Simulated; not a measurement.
```json
{"subject": "Lattice dynamics of BaCuAgS2 (built on the sites of a database entry of BaAg2S2)", "lattice_ang": [[4.1733, 0.0, -0.0], [-2.0866, 3.6142, 0.0], [-0.0, -0.0, 7.0395]], "atoms": [["Ba", 0.0, 1.0, 0.001], ["Ag", 0.3333, 0.6667, 0.627], ["Cu", 0.6667, 0.3333, 0.3775], ["S", 0.3333, 0.6667, 0.2696], ["S", 0.6667, 0.3333, 0.7249]], "method": "DFT PBEsol, scalar-relativistic, plane waves, PAW", "program": "unnamed code", "settings_of_one_run": "cutoff 420 eV, 6×6×4 k-mesh, 2×2×1 q-mesh, fixed occupations", "cost": "5 runs, 3.7 min in all on 8 threads of Arm Neoverse V2, shared host (the runs of this entry)", "notes": "The structure was built from a prototype and need not be the compound’s stable phase. The program’s warnings: phonon interpolation lacks quadrupole term and vibrations at or below zero. The q mesh is too sparse to interpolate, so only the solved wavevectors are given. The program warns that the interpolation holds no quadrupole term, so branches close to Γ can be off in this crystal. Spin-orbit coupling is left out, which can matter for the heavy elements here. The starting cell was built on a prototype and not taken from a measurement, so the phase need not exist. With the macroscopic field of the longitudinal modes the top of the zone-centre spectrum lies at 293 cm⁻¹, against 288 cm⁻¹ without it. With the field response the log warns that the k mesh is coarse for the force constants too, so the frequencies may not be converged. In at least one run the field response is not settled by the k meshes in reach, so its dielectric tensor, Born charges and longitudinal modes are rough. These are harmonic frequencies at zero temperature: anharmonic shifts, linewidths and thermal expansion are left out.", "results": {"space_group_after_relaxation_within_0p01_a": "P3m1", "volume_per_atom": "21.2 Å³", "gap_on_the_k_mesh": "0.804 eV", "highest_optical_mode_at_the_zone_centre_no_lo_to_term": "288 cm⁻¹", "top_of_the_zone_centre_spectrum_with_the_field": "293 cm⁻¹", "lowest_optical_zone_centre_mode": "-22.1 cm⁻¹", "mean_high_frequency_dielectric_constant": "8.75", "largest_born_charge_third_of_the_trace": "2.90 e", "lowest_mode_on_the_q_mesh_acoustic_modes_at_gamma_apart": "-30.8 cm⁻¹", "imaginary_modes_on_the_2x2x1_q_mesh": "yes"}}
```

[Logs are printed without paths, hosts, clocks, repeated set-up lines and the standing remarks that a program may print on its own settings, such as how far it seeks lower states.]

[Hosts, paths, dates, database ids (printed as entryN), source tags and the programs' standing remarks are cut or masked in the printed files.]
